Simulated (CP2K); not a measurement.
# Core excitations of methanol, part 2 of 3

Wanted: line positions and strengths at the C K and O K edges of methanol.

CP2K 2026.2; core excitations of methanol by linear-response TDDFT with core-valence separation.

So far. Step 2 (Relaxing the start structure): The optimisation converged. Bond lengths (Å): C1–O2 1.438, C–H 1.097 to 1.103, O–H 0.971. Step 4 (GW2X correction, C K edge): Against PBEh(45%) in aug-cc-pVTZ, the leading line moves by +5.56 eV, to 289.77 eV.

## (6) GW2X correction, O K edge

Level of this step: core excitations by linear-response TDDFT with core-valence separation, all-electron GAPW, PBEh(45%), GW2X correction of the core level (CP2K).

Changed: GW2X switched on. The orbitals of the earlier run with this functional and basis are copied in, so most of the SCF is skipped.

run.inp

```
&GLOBAL
  PROJECT mol
  RUN_TYPE ENERGY
  PRINT_LEVEL LOW
  PREFERRED_DIAG_LIBRARY SCALAPACK
&END GLOBAL
&FORCE_EVAL
  &DFT
    BASIS_SET_FILE_NAME EMSL_BASIS_SETS
    POTENTIAL_FILE_NAME POTENTIAL
    AUTO_BASIS RI_XAS MEDIUM
    CHARGE 0
    &MGRID
      CUTOFF 300
      REL_CUTOFF 50
      NGRIDS 5
    &END MGRID
    &QS
      METHOD GAPW
    &END QS
    &POISSON
      PERIODIC NONE
      PSOLVER WAVELET
    &END POISSON
    &SCF
      SCF_GUESS RESTART
      EPS_SCF 1.0E-07
      MAX_SCF 60
    &END SCF
    &XC
      &XC_FUNCTIONAL
        &HYB_GGA_XC_PBEH
          _BETA 0.45
        &END HYB_GGA_XC_PBEH
      &END XC_FUNCTIONAL
      &HF
        FRACTION 0.45
        &MEMORY
          MAX_MEMORY 3000
        &END MEMORY
      &END HF
    &END XC
    &XAS_TDP
      &DONOR_STATES
        DEFINE_EXCITED BY_INDEX
        ATOM_LIST 2
        STATE_TYPES 1s
        N_SEARCH 2
        LOCALIZE
      &END DONOR_STATES
      TAMM_DANCOFF T
      N_EXCITED 30
      GRID O 150 200
      &KERNEL
        RI_REGION 3
        &XC_FUNCTIONAL
          &HYB_GGA_XC_PBEH
            _BETA 0.45
          &END HYB_GGA_XC_PBEH
        &END XC_FUNCTIONAL
        &EXACT_EXCHANGE
          FRACTION 0.45
        &END EXACT_EXCHANGE
      &END KERNEL
      &GW2X
      &END GW2X
    &END XAS_TDP
    &LOCALIZE
    &END LOCALIZE
  &END DFT
  &SUBSYS
    &CELL
      ABC 11 11 11
      PERIODIC NONE
    &END CELL
    &TOPOLOGY
      &CENTER_COORDINATES
      &END CENTER_COORDINATES
    &END TOPOLOGY
    &COORD
      C    -0.365897    0.009493    0.020126
      O     0.927604   -0.435203   -0.422239
      H    -0.495652   -0.107296    1.109036
      H    -1.101788   -0.626475   -0.486897
      H    -0.560214    1.059354   -0.256582
      H     1.595947    0.100126    0.036557
    &END COORD
    &KIND C
      BASIS_SET aug-cc-pVTZ
      POTENTIAL ALL
    &END KIND
    &KIND O
      BASIS_SET aug-cc-pVTZ
      POTENTIAL ALL
    &END KIND
    &KIND H
      BASIS_SET aug-cc-pVTZ
      POTENTIAL ALL
    &END KIND
  &END SUBSYS
&END FORCE_EVAL
```

On the command line:

```bash
OMP_NUM_THREADS=2 cp2k.psmp -i run.inp -o run.out
```

Numbers of over 12 decimals in the logs are rounded to 6 here.

The program printed:

```text
 [... SCF ...]
 Total energy:                                              -115.644468
 [...]
  # Start of calculations for donor state of type 1s for atom   2 of kind O
    The following localized MO(s) have been associated with the donor state(s)
    based on the overlap with the components of a minimal STO basis:
                                             Spin   MO index     overlap(sum)
                                                1          1          0.99893
[...]
4                       -0.000004
      Final GW2X shift for this donor MO (eV):   3.842554
    Calculations done:
    First singlet XAS excitation energy (eV):                533.491019
    Ionization potentials for XPS (GW2X):                    536.572059
  !===========================================================================!
  !     End of TDDFPT driven X-rays absorption spectroscopy calculations      !
  !===========================================================================!
 ENERGY| Total FORCE_EVAL ( QS ) energy [hartree]           -115.084877
```

Wall time 20 s (2 threads of Arm Neoverse V1, shared host); peak memory 2 GiB; 34 s of CPU time.

The closing ENERGY line (-115.085 Ha) differs from the SCF total energy (-115.644 Ha); it is printed after the GW2X step and isn't used here.

Against PBEh(45%) in aug-cc-pVTZ, the leading line moves by +3.84 eV, to 533.49 eV.

| atom | GW2X shift (eV) | core ionisation energy (eV) | leading line (eV) | term value (eV) |
| --- | --- | --- | --- | --- |
| O2 | 3.84 | 536.57 | 533.49 | 3.08 |

## (7) Another functional, C K edge

Changed: functional from PBEh(45%) to PBE0.

run.inp

```
&GLOBAL
  PROJECT mol
  RUN_TYPE ENERGY
  PRINT_LEVEL LOW
  PREFERRED_DIAG_LIBRARY SCALAPACK
&END GLOBAL
&FORCE_EVAL
  &DFT
    BASIS_SET_FILE_NAME EMSL_BASIS_SETS
    POTENTIAL_FILE_NAME POTENTIAL
    AUTO_BASIS RI_XAS MEDIUM
    CHARGE 0
    &MGRID
      CUTOFF 300
      REL_CUTOFF 50
      NGRIDS 5
    &END MGRID
    &QS
      METHOD GAPW
    &END QS
    &POISSON
      PERIODIC NONE
      PSOLVER WAVELET
    &END POISSON
    &SCF
      SCF_GUESS ATOMIC
      EPS_SCF 1.0E-07
      MAX_SCF 60
    &END SCF
    &XC
      &XC_FUNCTIONAL
        &HYB_GGA_XC_PBEH
        &END HYB_GGA_XC_PBEH
      &END XC_FUNCTIONAL
      &HF
        FRACTION 0.25
        &MEMORY
          MAX_MEMORY 3000
        &END MEMORY
      &END HF
    &END XC
    &XAS_TDP
      &DONOR_STATES
        DEFINE_EXCITED BY_INDEX
        ATOM_LIST 1
        STATE_TYPES 1s
        N_SEARCH 2
        LOCALIZE
      &END DONOR_STATES
      TAMM_DANCOFF T
      N_EXCITED 30
      GRID C 150 200
      &KERNEL
        RI_REGION 3
        &XC_FUNCTIONAL
          &HYB_GGA_XC_PBEH
          &END HYB_GGA_XC_PBEH
        &END XC_FUNCTIONAL
        &EXACT_EXCHANGE
          FRACTION 0.25
        &END EXACT_EXCHANGE
      &END KERNEL
    &END XAS_TDP
    &LOCALIZE
    &END LOCALIZE
  &END DFT
  &SUBSYS
    &CELL
      ABC 11 11 11
      PERIODIC NONE
    &END CELL
    &TOPOLOGY
      &CENTER_COORDINATES
      &END CENTER_COORDINATES
    &END TOPOLOGY
    &COORD
      C    -0.365897    0.009493    0.020126
      O     0.927604   -0.435203   -0.422239
      H    -0.495652   -0.107296    1.109036
      H    -1.101788   -0.626475   -0.486897
      H    -0.560214    1.059354   -0.256582
      H     1.595947    0.100126    0.036557
    &END COORD
    &KIND C
      BASIS_SET aug-cc-pVTZ
      POTENTIAL ALL
    &END KIND
    &KIND O
      BASIS_SET aug-cc-pVTZ
      POTENTIAL ALL
    &END KIND
    &KIND H
      BASIS_SET aug-cc-pVTZ
      POTENTIAL ALL
    &END KIND
  &END SUBSYS
&END FORCE_EVAL
```

The program printed:

```text
 [... SCF ...]
 Total energy:                                              -115.636943
 [...]
  # Start of calculations for donor state of type 1s for atom   1 of kind C
    The following localized MO(s) have been associated with the donor state(s)
    based on the overlap with the components of a minimal STO basis:
                                             Spin   MO index     overlap(sum)
                                                1          2          1.00347
    The next best overlap for spin 1 is 0.00000 for MO with index    1
    Mulliken population analysis retricted to the associated MO(s) yields:
                                                  Spin  MO index     charge
                                                     1         2      1.004
    Calculations done:
    First singlet XAS excitation energy (eV):                277.819373
  !===========================================================================!
  !     End of TDDFPT driven X-rays absorption spectroscopy calculations      !
  !===========================================================================!
 ENERGY| Total FORCE_EVAL ( QS ) energy [hartree]           -115.636943
```

Wall time 44 s (2 threads); peak memory 1.8 GiB.

Against PBEh(45%) in aug-cc-pVTZ, the leading line moves by -6.39 eV, to 277.82 eV; the strength of C1's goes from 0.0210 to 0.0079, so the two may not be the same state. The next line of C1 over the strength cut lies 1.18 eV higher, against 0.74.

## (8) Another functional, O K edge

Changed: functional from PBEh(45%) to PBEh(60%).

run.inp

```
&GLOBAL
  PROJECT mol
  RUN_TYPE ENERGY
  PRINT_LEVEL LOW
  PREFERRED_DIAG_LIBRARY SCALAPACK
&END GLOBAL
&FORCE_EVAL
  &DFT
    BASIS_SET_FILE_NAME EMSL_BASIS_SETS
    POTENTIAL_FILE_NAME POTENTIAL
    AUTO_BASIS RI_XAS MEDIUM
    CHARGE 0
    &MGRID
      CUTOFF 300
      REL_CUTOFF 50
      NGRIDS 5
    &END MGRID
    &QS
      METHOD GAPW
    &END QS
    &POISSON
      PERIODIC NONE
      PSOLVER WAVELET
    &END POISSON
    &SCF
      SCF_GUESS ATOMIC
      EPS_SCF 1.0E-07
      MAX_SCF 60
    &END SCF
    &XC
      &XC_FUNCTIONAL
        &HYB_GGA_XC_PBEH
          _BETA 0.60
        &END HYB_GGA_XC_PBEH
      &END XC_FUNCTIONAL
      &HF
        FRACTION 0.6
        &MEMORY
          MAX_MEMORY 3000
        &END MEMORY
      &END HF
    &END XC
    &XAS_TDP
      &DONOR_STATES
        DEFINE_EXCITED BY_INDEX
        ATOM_LIST 2
        STATE_TYPES 1s
        N_SEARCH 2
        LOCALIZE
      &END DONOR_STATES
      TAMM_DANCOFF T
      N_EXCITED 30
      GRID O 150 200
      &KERNEL
        RI_REGION 3
        &XC_FUNCTIONAL
          &HYB_GGA_XC_PBEH
            _BETA 0.60
          &END HYB_GGA_XC_PBEH
        &END XC_FUNCTIONAL
        &EXACT_EXCHANGE
          FRACTION 0.6
        &END EXACT_EXCHANGE
      &END KERNEL
    &END XAS_TDP
    &LOCALIZE
    &END LOCALIZE
  &END DFT
  &SUBSYS
    &CELL
      ABC 11 11 11
      PERIODIC NONE
    &END CELL
    &TOPOLOGY
      &CENTER_COORDINATES
      &END CENTER_COORDINATES
    &END TOPOLOGY
    &COORD
      C    -0.365897    0.009493    0.020126
      O     0.927604   -0.435203   -0.422239
      H    -0.495652   -0.107296    1.109036
      H    -1.101788   -0.626475   -0.486897
      H    -0.560214    1.059354   -0.256582
      H     1.595947    0.100126    0.036557
    &END COORD
    &KIND C
      BASIS_SET aug-cc-pVTZ
      POTENTIAL ALL
    &END KIND
    &KIND O
      BASIS_SET aug-cc-pVTZ
      POTENTIAL ALL
    &END KIND
    &KIND H
      BASIS_SET aug-cc-pVTZ
      POTENTIAL ALL
    &END KIND
  &END SUBSYS
&END FORCE_EVAL
```

The program printed:

```text
 [... SCF ...]
 Total energy:                                              -115.651467
 [...]
  # Start of calculations for donor state of type 1s for atom   2 of kind O
    The following localized MO(s) have been associated with the donor state(s)
    based on the overlap with the components of a minimal STO basis:
                                             Spin   MO index     overlap(sum)
                                                1          1          0.99889
    The next best overlap for spin 1 is 0.00000 for MO with index    1
    Mulliken population analysis retricted to the associated MO(s) yields:
                                                  Spin  MO index     charge
                                                     1         1      0.999
    Calculations done:
    First singlet XAS excitation energy (eV):                535.845922
  !===========================================================================!
  !     End of TDDFPT driven X-rays absorption spectroscopy calculations      !
  !===========================================================================!
 ENERGY| Total FORCE_EVAL ( QS ) energy [hartree]           -115.651467
```

Elapsed: 46 s, on 2 threads; peak memory 1.8 GiB; 79 s of CPU time.

Against PBEh(45%) in aug-cc-pVTZ, the leading line moves by +6.20 eV, to 535.85 eV; the strength of O2's goes from 0.0154 to 0.0229. The next line of O2 over the strength cut lies 1.42 eV higher, against 1.48.

## (9) Another functional, C K edge

Changed: functional from PBEh(45%) to PBE.

run.inp

```
&GLOBAL
  PROJECT mol
  RUN_TYPE ENERGY
  PRINT_LEVEL LOW
  PREFERRED_DIAG_LIBRARY SCALAPACK
&END GLOBAL
&FORCE_EVAL
  &DFT
    BASIS_SET_FILE_NAME EMSL_BASIS_SETS
    POTENTIAL_FILE_NAME POTENTIAL
    AUTO_BASIS RI_XAS MEDIUM
    CHARGE 0
    &MGRID
      CUTOFF 300
      REL_CUTOFF 50
      NGRIDS 5
    &END MGRID
    &QS
      METHOD GAPW
    &END QS
    &POISSON
      PERIODIC NONE
      PSOLVER WAVELET
    &END POISSON
    &SCF
      SCF_GUESS ATOMIC
      EPS_SCF 1.0E-07
      MAX_SCF 60
    &END SCF
    &XC
      &XC_FUNCTIONAL
        &PBE
        &END PBE
      &END XC_FUNCTIONAL
    &END XC
    &XAS_TDP
      &DONOR_STATES
        DEFINE_EXCITED BY_INDEX
        ATOM_LIST 1
        STATE_TYPES 1s
        N_SEARCH 2
        LOCALIZE
      &END DONOR_STATES
      TAMM_DANCOFF T
      N_EXCITED 30
      GRID C 150 200
      &KERNEL
        RI_REGION 3
        &XC_FUNCTIONAL
          &PBE
          &END PBE
        &END XC_FUNCTIONAL
      &END KERNEL
    &END XAS_TDP
    &LOCALIZE
    &END LOCALIZE
  &END DFT
  &SUBSYS
    &CELL
      ABC 11 11 11
      PERIODIC NONE
    &END CELL
    &TOPOLOGY
      &CENTER_COORDINATES
      &END CENTER_COORDINATES
    &END TOPOLOGY
    &COORD
      C    -0.365897    0.009493    0.020126
      O     0.927604   -0.435203   -0.422239
      H    -0.495652   -0.107296    1.109036
      H    -1.101788   -0.626475   -0.486897
      H    -0.560214    1.059354   -0.256582
      H     1.595947    0.100126    0.036557
    &END COORD
    &KIND C
      BASIS_SET aug-cc-pVTZ
      POTENTIAL ALL
    &END KIND
    &KIND O
      BASIS_SET aug-cc-pVTZ
      POTENTIAL ALL
    &END KIND
    &KIND H
      BASIS_SET aug-cc-pVTZ
      POTENTIAL ALL
    &END KIND
  &END SUBSYS
&END FORCE_EVAL
```

The program printed:

```text
 [... SCF ...]
 Total energy:                                              -115.630617
 [...]
  # Start of calculations for donor state of type 1s for atom   1 of kind C
    The following localized MO(s) have been associated with the donor state(s)
    based on the overlap with the components of a minimal STO basis:
                                             Spin   MO index     overlap(sum)
                                                1          2          1.00482
    The next best overlap for spin 1 is 0.00000 for MO with index    1
    Mulliken population analysis retricted to the associated MO(s) yields:
                                                  Spin  MO index     charge
                                                     1         2      1.006
    Calculations done:
    First singlet XAS excitation energy (eV):                269.506403
  !===========================================================================!
  !     End of TDDFPT driven X-rays absorption spectroscopy calculations      !
  !===========================================================================!
 ENERGY| Total FORCE_EVAL ( QS ) energy [hartree]           -115.630617
```

The job ended after 22 s (2 threads; peak memory 1 GiB; 35 s of CPU time).

Against PBEh(45%) in aug-cc-pVTZ, the leading line moves by -14.70 eV, to 269.51 eV; the strength of C1's goes from 0.0210 to 0.0028, so the two may not be the same state. The next line of C1 over the strength cut lies 1.14 eV higher, against 0.74.

(Continued in part 3 of 3.)

[Banner, clock and machine lines of the logs are left out without a mark of their own.]

[Logs are printed without paths, hosts, clocks, repeated set-up lines and the standing remarks that a program may print on its own settings, such as how far it seeks lower states.]

[Hosts, paths, dates, database ids (printed as entryN), source tags and the programs' standing remarks are cut or masked in the printed files.]
